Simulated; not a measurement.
**Stack of F-SiC-H chair under Sc2NOF MXene, upper layer turned by 180° in a perpendicular field**

Aim: how the stack of F-SiC-H chair under Sc2NOF MXene, upper layer turned by 180° screens a field along its normal, and what the field does to its bands. A positive field points along +c.

Program: an electronic-structure code. Level of theory: plane-wave DFT, r2SCAN-D4, built-in PAW. Results are calculated unless marked as measured.

## (1) The structure

The cell holds 9 atoms: 1 H, 1 C, 1 Si, 2 F, 2 Sc, 1 N and 1 O. Its edges and angles: a = 3.120 Å, b = 3.120 Å, c = 52.624 Å, α = 90.0°, β = 90.0°, γ = 120.0°. Regions: layer 1: F-SiC-H chair, 4 atoms (1 H, 1 C, 1 Si and 1 F); layer 2: Sc2NOF MXene, 5 atoms (1 F, 2 Sc, 1 N and 1 O). Vacuum lies along c.

## (2) Relaxation

The starting cell is a guess, so the in-plane lattice and the atoms are relaxed first, with the slab cut off from its images along the normal.

input.yaml

```yaml
crystal:
  lattice:
    - [3.12004, 0.0, 0.0]
    - [-1.56002, 2.7020339008, 0.0]
    - [0.0, 0.0, 52.6242975649]
  atoms:
    - { symbol: H, position: [0.6666666667, 0.3333333333, 0.3971549449] }
    - { symbol: C, position: [0.6666666667, 0.3333333333, 0.4174877579] }
    - { symbol: Si, position: [0.3333333333, 0.6666666667, 0.4293327299] }
    - { symbol: F, position: [0.3333333333, 0.6666666667, 0.4612571465] }
    - { symbol: F, position: [0.0, 0.0, 0.5125642447] }
    - { symbol: Sc, position: [0.6666666667, 0.3333333333, 0.5324297188] }
    - { symbol: "N", position: [0.3333333333, 0.6666666667, 0.5560825423] }
    - { symbol: Sc, position: [0.0, 0.0, 0.5797353659] }
    - { symbol: O, position: [0.6666666667, 0.3333333333, 0.6028450551] }
  periodic: [true, true, false]
kpoints:
  mp_grid: { grid: [12, 12, 1] }
hamiltonian:
  xc: r2scan
  dispersion: d4
scf:
  occupations: { method: fermi_dirac, width: 0.05 }
  convergence: { dr2_threshold: 1.0e-09 }
relax:
  f_tol: 0.004
  max_steps: 90
  cell: {}
output:
  write_potential: true
  write_density: true
  volumetric_format: npy
```

Command:

```
> dft run input.yaml --threads 4 --pin off --max-ram 6144MiB --backend cpu --events-out ev --progress --plain --runs-dir out
```

Numbers of over 12 decimals in the logs are rounded to 6 here.

The program printed:

```text
Warning: relax.cell: scf.convergence.dr2_threshold = 1e-9 eV is looser than the 2.07539988146e-10 eV advised for a relaxation that steers and ends on the stress (1e-10 eV for each atom of the cell: 9, times the square of relax.cell.stress_2d_tol = 0.05 N/m over 20.8 Å (the atoms' height at the walk's start and 5 Å past either face), 2.401e-2 GPa, over a crystal's default 0.05). What an SCF threshold leaves in a stress goes as its square root, and in the free energy as the threshold itself, and one threshold admits the most on a small cell: [figures from the program's tests cut] Set scf.convergence.dr2_threshold to 2.07539988146e-10 eV or tighter. [rest of the remark cut]
Engine: dft, x86_64-unknown-linux-gnu
Pseudopotentials: kind: paw
Pseudopotential: H, paw, valence charge 1, recommended cutoff 500 eV (meta_gga), H.paw
Pseudopotential: C, paw, valence charge 4, recommended cutoff 500 eV (meta_gga), C.paw
Pseudopotential: Si, paw, valence charge 4, recommended cutoff 500 eV (meta_gga), Si.paw
Pseudopotential: F, paw, valence charge 7, recommended cutoff 500 eV (meta_gga), F.paw
Pseudopotential: Sc, paw, valence charge 11, recommended cutoff 500 eV (meta_gga), Sc.paw
Pseudopotential: N, paw, valence charge 5, recommended cutoff 500 eV (meta_gga), N.paw
Pseudopotential: O, paw, valence charge 6, recommended cutoff 500 eV (meta_gga), O.paw
Functional definition: r2SCAN
  parameter k0 = 0.174
  parameter k1 = 0.065
  parameter a1 = 4.9479
  exchange = r2scan_x(k0 = k0, k1 = k1, a1 = a1)
  correlation = r2scan_c
Crystal: 9 atoms, lattice volume = 443.647 Å³
Basis set: ecut = 500 eV, 11279 PW (Γ), exchange–correlation on 96×96×1536 points (64 copies of the dense FFT grid, shifted against one another)
Bands: 37, of which v1, the nominal top of the filled ones, is band 28 counted from 1 (27 counted from 0)
Symmetry: 6 space group operations
Space group: P3m1 (ITA 156), of the structure as read, at distance tolerance 7.6e-5 Å
k-points: 19 of 144 (time reversal used)
Non-local potential: H, projectors of the file, l = 0: 2, l = 1: 1
Non-local potential: C, projectors of the file, l = 0: 2, l = 1: 2, l = 2: 1
Non-local potential: Si, projectors of the file, l = 0: 2, l = 1: 2, l = 2: 2
Non-local potential: F, projectors of the file, l = 0: 2, l = 1: 2, l = 2: 1
Non-local potential: Sc, projectors of the file, l = 0: 3, l = 1: 2, l = 2: 3, l = 3: 1
Non-local potential: N, projectors of the file, l = 0: 2, l = 1: 2, l = 2: 1
Non-local potential: O, projectors of the file, l = 0: 2, l = 1: 2, l = 2: 1
PAW form: soft (Blöchl's): semilocal exchange-correlation on the pseudo side does not see the compensation charge
PAW frozen core: C, regenerated for the run's functional (the file was generated under x = pbe(κ = 0.804, μ = 0.219515), c = pbe(β = 0.066725))
PAW frozen core: Si, regenerated for the run's functional (the file was generated under x = pbe(κ = 0.804, μ = 0.219515), c = pbe(β = 0.066725))
PAW frozen core: F, regenerated for the run's functional (the file was generated under x = pbe(κ = 0.804, μ = 0.219515), c = pbe(β = 0.066725))
PAW frozen core: Sc, regenerated for the run's functional (the file was generated under x = pbe(κ = 0.804, μ = 0.219515), c = pbe(β = 0.066725))
PAW frozen core: N, regenerated for the run's functional (the file was generated under x = pbe(κ = 0.804, μ = 0.219515), c = pbe(β = 0.066725))
PAW frozen core: O, regenerated for the run's functional (the file was generated under x = pbe(κ = 0.804, μ = 0.219515), c = pbe(β = 0.066725))
PAW one-centre angular grid: H, 302 points (default); XC on 160 Gauss nodes
PAW one-centre angular grid: C, 302 points (default); XC on 239 of its mesh's 2573 points in the sphere
PAW one-centre angular grid: Si, 302 points (default); XC on 160 Gauss nodes
PAW one-centre angular grid: F, 302 points (default); XC on 160 Gauss nodes
PAW one-centre angular grid: Sc, 590 points (default); XC on 160 Gauss nodes
PAW one-centre angular grid: N, 302 points (default); XC on 160 Gauss nodes
PAW one-centre angular grid: O, 302 points (default); XC on 160 Gauss nodes
Initial density: superposition of atomic densities (neutral atoms: chi_scale 0, normalization atom), corrected by the library's trained network
Initial wavefunctions: pseudopotential atomic-orbital guess
Functional: x = r2scan, c = r2scan; τ floored in thin density (d = 2e-4 eV/Å³)
SCF iter   1: F=—  HF=-7771.366576 eV  |F-HF|=—  |Δ(HF+E_count)|=         —  Δρ=1.04e-2  dr2=2.76e0  dr2_τ=5.27e-1  ethr=1.77e-3  ⟨swp⟩=13.1  Hψ=5241  notcnv=0  defer=10
preconditioner: auto → Resta (q_TF=auto, 1.932 Å⁻¹)  ε∞=1.9  [insulator: Δε(μ)=1.683 eV  Ē_g=10.894 eV  σ=0.050 eV  W_gap=1.00  n_scr=32 (ndim 8)  ℏωp=10.6 eV  f_vac=0.749  D(μ)=0.00/eV (n_scr^D=0)  ε∞_Penn≈1.9  vacuum switching on, ρ_ref=8.6e-3 e/Å³]
SCF iter   2: F=—  HF=-7781.645743 eV  |F-HF|=—  |Δ(HF+E_count)|=    1.03e1  Δρ=1.35e-1  dr2=2.19e3  dr2_τ=6.45e0  ethr=1.77e-3  ⟨swp⟩=5.9  Hψ=1848  notcnv=0  defer=52  recentre
preconditioner: auto → LDOS  [metal: Δε(μ)=0.035 eV  Ē_g=10.249 eV  σ=0.050 eV  W_gap=0.17  n_scr=32 (ndim 8)  ℏωp=10.6 eV  f_vac=0.750  D(μ)=5.11/eV (n_scr^D=24)  β→1.0]
SCF iter   3: F=—  HF=-7771.526167 eV  |F-HF|=—  |Δ(HF+E_count)|=    1.01e1  Δρ=9.43e-3  dr2=2.54e0  dr2_τ=5.51e-3  ethr=1.77e-3  ⟨swp⟩=4.4  Hψ=1760  notcnv=0  defer=15
SCF iter   4: F=—  HF=-7771.463029 eV  |F-HF|=—  |Δ(HF+E_count)|=   6.31e-2  Δρ=7.96e-3  dr2=1.90e0  dr2_τ=6.69e-3  ethr=1.77e-3  ⟨swp⟩=2.0  Hψ=935  notcnv=0  defer=35
SCF iter   5: F=—  HF=-7771.339265 eV  |F-HF|=—  |Δ(HF+E_count)|=   1.24e-1  Δρ=3.85e-3  dr2=6.81e-1  dr2_τ=2.89e-3  ethr=1.77e-3  ⟨swp⟩=2.2  Hψ=1030  notcnv=0  defer=67
SCF iter   6: F=—  HF=-7771.301632 eV  |F-HF|=—  |Δ(HF+E_count)|=   3.76e-2  Δρ=2.67e-3  dr2=6.70e-1  dr2_τ=2.47e-3  ethr=1.22e-3  ⟨swp⟩=3.7  Hψ=995  notcnv=0  defer=71
SCF iter   7: F=—  HF=-7771.293937 eV  |F-HF|=—  |Δ(HF+E_count)|=   7.69e-3  Δρ=2.18e-3  dr2=5.68e-1  dr2_τ=1.55e-3  ethr=1.20e-3  ⟨swp⟩=2.4  Hψ=803  notcnv=0  defer=66
SCF iter   8: F=—  HF=-7771.289652 eV  |F-HF|=—  |Δ(HF+E_count)|=   4.29e-3  Δρ=1.85e-3  dr2=4.86e-1  dr2_τ=1.03e-3  ethr=1.01e-3  ⟨swp⟩=1.6  Hψ=675  notcnv=0  defer=66
SCF iter   9: F=—  HF=-7771.283977 eV  |F-HF|=—  |Δ(HF+E_count)|=   5.68e-3  Δρ=1.82e-3  dr2=4.68e-1  dr2_τ=1.08e-3  ethr=8.67e-4  ⟨swp⟩=1.1  Hψ=649  notcnv=0  defer=66
SCF iter  10: F=—  HF=-7771.262189 eV  |F-HF|=—  |Δ(HF+E_count)|=   2.18e-2  Δρ=1.17e-3  dr2=2.87e-1  dr2_τ=1.44e-4  ethr=8.36e-4  ⟨swp⟩=2.8  Hψ=896  notcnv=0  defer=69
[...]
relax step   7: F+E_penalty+E_count = -7773.35020761 eV  Δ(F+E_penalty+E_count) = +4.138e-6 eV  max|allowed force component| = 2.136e-3 eV/Å  Δτ_max = 0.0005 Å  P = +0.021 N/m  Ω = 459.484 Å³  energy of the carried Pulay correction = -2.161e-3 eV  fix = [c, alpha, beta]  reactions: c +0.000 N/m  (6 SCF iters, accepted)
Initial wavefunctions: pseudopotential atomic-orbital guess (no wavefunctions were taken with the density)
iter 1 solved again at ethr=1.07e-7 eV; its pass at ethr=3.10e-3 eV (dr2=6.02e-5 eV) is discarded
SCF iter   1: F=—  HF=-7773.351030 eV  |F-HF|=—  |Δ(HF+E_count)|=         —  Δρ=9.46e-5  dr2=1.95e-6  dr2_τ=6.98e-6  ethr=1.07e-7  ⟨swp⟩=6.2  Hψ=8817  notcnv=0
preconditioner: auto → Resta (q_TF=auto, 1.921 Å⁻¹)  ε∞=1.9  [insulator: Δε(μ)=2.094 eV  Ē_g=10.827 eV  σ=0.050 eV  W_gap=1.00  n_scr=32 (ndim 8)  ℏωp=10.4 eV  f_vac=0.760  D(μ)=0.00/eV (n_scr^D=0)  ε∞_Penn≈1.9  vacuum switching on, ρ_ref=8.5e-3 e/Å³]
SCF iter   2: F=—  HF=-7773.351891 eV  |F-HF|=—  |Δ(HF+E_count)|=   8.61e-4  Δρ=4.75e-5  dr2=5.65e-7  dr2_τ=1.73e-5  ethr=3.47e-9  ⟨swp⟩=3.8  Hψ=1826  notcnv=0
SCF iter   3: F=—  HF=-7773.352287 eV  |F-HF|=—  |Δ(HF+E_count)|=   3.97e-4  Δρ=1.02e-5  dr2=3.81e-7  dr2_τ=7.73e-8  ethr=1.01e-9  ⟨swp⟩=3.9  Hψ=1924  notcnv=0  defer=1
SCF iter   4: F=—  HF=-7773.352305 eV  |F-HF|=—  |Δ(HF+E_count)|=   1.72e-5  Δρ=1.62e-6  dr2=3.05e-8  dr2_τ=2.33e-9  ethr=6.80e-10  ⟨swp⟩=3.1  Hψ=1398  notcnv=0  defer=1
SCF iter   5: F=—  HF=-7773.352305 eV  |F-HF|=—  |Δ(HF+E_count)|=   4.72e-7  Δρ=1.09e-6  dr2=9.04e-9  dr2_τ=9.82e-10  ethr=5.44e-11  ⟨swp⟩=2.9  Hψ=1311  notcnv=0  defer=1
SCF iter   6: F=—  HF=-7773.352305 eV  |F-HF|=—  |Δ(HF+E_count)|=   1.14e-7  Δρ=7.94e-7  dr2=3.69e-9  dr2_τ=2.69e-10  ethr=1.61e-11  ⟨swp⟩=3.1  Hψ=1306  notcnv=0  defer=1
iter 7 met the thresholds in force, and the SCF goes on: an eigenvalue changes by 12.03 meV, over its tolerance of 1.21 meV (output.eigenvalues, Limitations)
SCF iter   7: F=-7773.352305 eV  HF=-7773.352305 eV  |F-HF|=4.26e-9  |Δ(HF+E_count)|=   9.59e-9  Δρ=2.36e-7  dr2=6.92e-10  dr2_τ=3.30e-11  ethr=1.79e-12  ⟨swp⟩=17.4  Hψ=6536  notcnv=0
iter 8 met the thresholds in force, and the SCF goes on: an eigenvalue changes by 12.16 meV, over its tolerance of 1.06 meV (output.eigenvalues, Limitations)
SCF iter   8: F=-7773.352305 eV  HF=-7773.352305 eV  |F-HF|=4.19e-9  |Δ(HF+E_count)|=  3.84e-10  Δρ=1.20e-7  dr2=1.14e-10  dr2_τ=9.25e-12  ethr=1.24e-12  ⟨swp⟩=7.3  Hψ=4211  notcnv=0
Mixer restart at iter 8: flushing history
SCF iter   9: F=-7773.352305 eV  HF=-7773.352305 eV  |F-HF|=4.49e-10  |Δ(HF+E_count)|=   4.46e-9  Δρ=3.27e-7  dr2=7.79e-10  dr2_τ=3.97e-11  ethr=1.00e-12  ⟨swp⟩=13.1  Hψ=5464  notcnv=0
SCF 8 converged in 9 iterations: F = -7773.352305 eV  dr2 = 7.79e-10
relax step   8: F+E_penalty+E_count = -7773.35230526 eV  Δ(F+E_penalty+E_count) = -2.098e-3 eV  max|allowed force component| = 2.304e-3 eV/Å  Δτ_max = 0.0000 Å  P = +0.011 N/m  Ω = 459.484 Å³  fix = [c, alpha, beta]  reactions: c +0.000 N/m  stress off target by 1.12e-2 N/m on what of the cell is left free  SCF on the basis re-selected at this cell (its energy is not comparable with the rows above)  (9 SCF iters)
basis re-selected at this cell: Δ(F+E_penalty+E_count) = -2.098e-3 eV, ΔP = -0.010 N/m vs the last step (what re-selecting the basis moved, of the pressure what is left beyond the Pulay correction that the steps carried, after the strain that the cell walked since its last selection, with what the two solves' SCF thresholds leave and, on support functions, any second-order correction that the steps lacked; it is no m [...]
WARN: The output density's exchange-correlation potential varies sharply where the density is thin. Do not read a vacuum level from v_tot or v_xc, or from such a field of the output density. On a cell that repeats whose density bears no net charge and no dipole along the vacuum's axis use v_es (v_loc + v_h of the components); under efield.dipole_correction with no amplitude use v_es + v_field, which holds any externa [...]
SCF converged after 9 iterations
an eigenvalue changed by more than its tolerance at an iteration that met the thresholds in force, so the SCF went on 2 times, its first undamped step at iteration 8: the last check found none over its tolerance
Free energy (F): -7773.352305 eV
Harris-Foulkes:  -7773.352305 eV  (|F-HF|=4.49e-10)
Internal energy: -7773.352305 eV  (E = F + TS)
E sigma→0 (E₀):  -7773.352305 eV
Fermi energy:    -4.149829 eV
--- Per-component energies (eV) ---
  E_band       = -1117.735228
  E_kinetic    = 1403.520841
  E_local      = -318027.226263  (includes V_loc(G=0)·N_el)
  E_nonlocal   = 445.888889
  E_hartree    = 158147.761745
  E_xc         = -607.202378
  E_vxc        = -845.363099  (∫ρ·V_xc dr)
  E_paw        = -3241.939284  (= ΣΔE_a)
  E_vpaw       = -445.055983  (= ΣTr[D̂ρ^β])
  E_aug_tail   = 0.002552  (compensation charges beyond the density's cutoff)
  E_vtau       = 54.976354  (kinetic-family band-sum trace: ∫τ·v_τ [+ j·A + Jᵃ·Aᵃ] dr)
  E_ewald      = 154107.095805
  E_disp       = -0.551733  (pairwise vdW)
  E_core_change = -0.702479  (= ΣΔE_core)
  E_smearing   = -0.000000  (= −TS)
  E_closure    = 0.000000  (closes the sum)
  Σ components = -7773.352305   (vs F -7773.352305, Δ=0.00e0)
--- Forces (eV/Å), atoms counted from 1 ---
  atom   1  H     -0.00000000    -0.00000000     0.00195268
  atom   2  C      0.00000000     0.00000000    -0.00230043
  atom   3  Si    -0.00000000     0.00000000     0.00047027
  atom   4  F      0.00000000     0.00000000    -0.00010165
  atom   5  F     -0.00000000     0.00000000    -0.00026932
  atom   6  Sc     0.00000000    -0.00000000    -0.00171287
  atom   7  N     -0.00000000    -0.00000000     0.00107004
  atom   8  Sc     0.00000000     0.00000000     0.00219461
  atom   9  O     -0.00000000     0.00000000    -0.00127504
  max |Σ_I F_I| component: 2.83e-5 eV/Å
--- 2D stress c σ (N/m, compression-positive) ---
        0.011159       0.000000       0.000000
        0.000000       0.011159      -0.000000
        0.000000      -0.000000       0.000000
  P = ½ c Tr σ = 0.0112 N/m
--- Band table (eV; the first three rows and the last of 19) ---
  k-point 0: bands = [... 24 lower, -7.3602, -5.7778, -5.2548, -5.2548, -3.1476 (-3.1478°), -2.6133, -2.0265, -1.8809, ... 5 higher]
  k-point 1: bands = [... 24 lower, -7.3054, -5.7980, -5.3381, -5.2981, -3.0117 (-3.0119°), -2.4756, -1.8899, -1.5215, ... 5 higher]
  k-point 2: bands = [... 24 lower, -7.1565, -6.0324, -5.4035, -5.3701, -2.6192 (-2.6194°), -2.0648, -1.4889, -1.2088, ... 5 higher]
  k-point 18: bands = [... 24 lower, -7.0786, -6.3148, -6.2233, -5.4029, -0.3232, -0.2073, -0.0860, 0.0865, ... 5 higher]
  ° read free of the cell's end (the report's vacuum.weakly_bound_levels)
--- Relaxed structure (7 steps of the walk, 7 accepted, 1 SCFs on fresh bases) ---
  F+E_penalty+E_count = -7773.35230526 eV   max|allowed force component| = 2.304e-3 eV/Å   (the final SCF, on the basis selected at the relaxed cell)
  cell:  # Å, volume = 459.4842 Å³
    - [3.175242, 0.0, 0]
    - [-1.587621, 2.749840, 0]
    - [0, 0, 52.6242975649]
  atoms:
    - { symbol: H, position: [0.666667, 0.333333, 0.402465] }
    - { symbol: C, position: [0.666667, 0.333333, 0.423426] }
    - { symbol: Si, position: [0.333333, 0.666667, 0.433682] }
    - { symbol: F, position: [0.333333, 0.666667, 0.463732] }
    - { symbol: F, position: [-3.083952846216849e-17, -1.8503717076816407e-17, 0.508263] }
    - { symbol: Sc, position: [0.666667, 0.333333, 0.530655] }
    - { symbol: N, position: [0.333333, 0.666667, 0.550678] }
    - { symbol: Sc, position: [-3.0839528462165903e-17, -1.8503717076810552e-17, 0.580885] }
    - { symbol: O, position: [0.666667, 0.333333, 0.595104] }
```

Wall time 2.8 min (4 threads of Intel Xeon Platinum 8375C at 2.90GHz (Ice Lake), shared host); peak memory 1.8 GiB.

Step by step:

| step | energy less that of the first step (eV) | largest force component (eV/Å) | volume (Å³) |
| --- | --- | --- | --- |
| 1 | 0.0000 | 7.5176 | 443.65 |
| 2 | -1.8759 | 2.0258 | 453.41 |
| 3 | -2.1060 | 0.6971 | 457.56 |
| 4 | -2.1282 | 0.1616 | 458.09 |
| 5 | -2.1311 | 0.1094 | 459.96 |
| 6 | -2.1316 | 0.0082 | 459.41 |
| 7 | -2.1316 | 0.0021 | 459.48 |
| 8* | -2.1337 | 0.0023 | 459.48 |

Relaxation steps marked * repeat the geometry before them on a plane-wave basis chosen anew for their cell, so energy and pressure can jump there.

The run keeps the 6 symmetry operations that it works with, so distortions that break them were not tested.

```
cell as run  before  after  change
      a (Å)   3.120  3.175  +1.8 %
      b (Å)   3.120  3.175  +1.8 %
```

The atoms that moved most (Å, along periodic axes as changes of fractional coordinates times the final cell, across vacuum about the mean position):

| atom | dx | dy | dz | length |
| --- | --- | --- | --- | --- |
| O9 | 0.000 | 0.000 | -0.407 | 0.407 |
| C2 | 0.000 | 0.000 | 0.312 | 0.312 |
| N7 | 0.000 | 0.000 | -0.284 | 0.284 |
| H1 | 0.000 | 0.000 | 0.279 | 0.279 |
| Si3 | 0.000 | 0.000 | 0.229 | 0.229 |
| F5 | 0.000 | 0.000 | -0.226 | 0.226 |
| F4 | 0.000 | 0.000 | 0.130 | 0.130 |
| Sc6 | 0.000 | 0.000 | -0.093 | 0.093 |

Numbers from this step:

| Quantity | Value |
| --- | --- |
| gap on the k-mesh | 2.107 eV |

The lattice constant a goes from 3.120 to 3.175 Å.

(Continued in part 2 of 4.)

[Logs are printed without paths, hosts, clocks, repeated set-up lines and the standing remarks that a program may print on its own settings, such as how far it seeks lower states.]

[Hosts, paths, dates, database ids (printed as entryN), source tags and the programs' standing remarks are cut or masked in the printed files.]

[Maps of the electrostatic potential energy from the program leave out the sawtooth potential of an applied field or a dipole correction, so their vacuum need not be flat; planar profiles and work functions include it.]
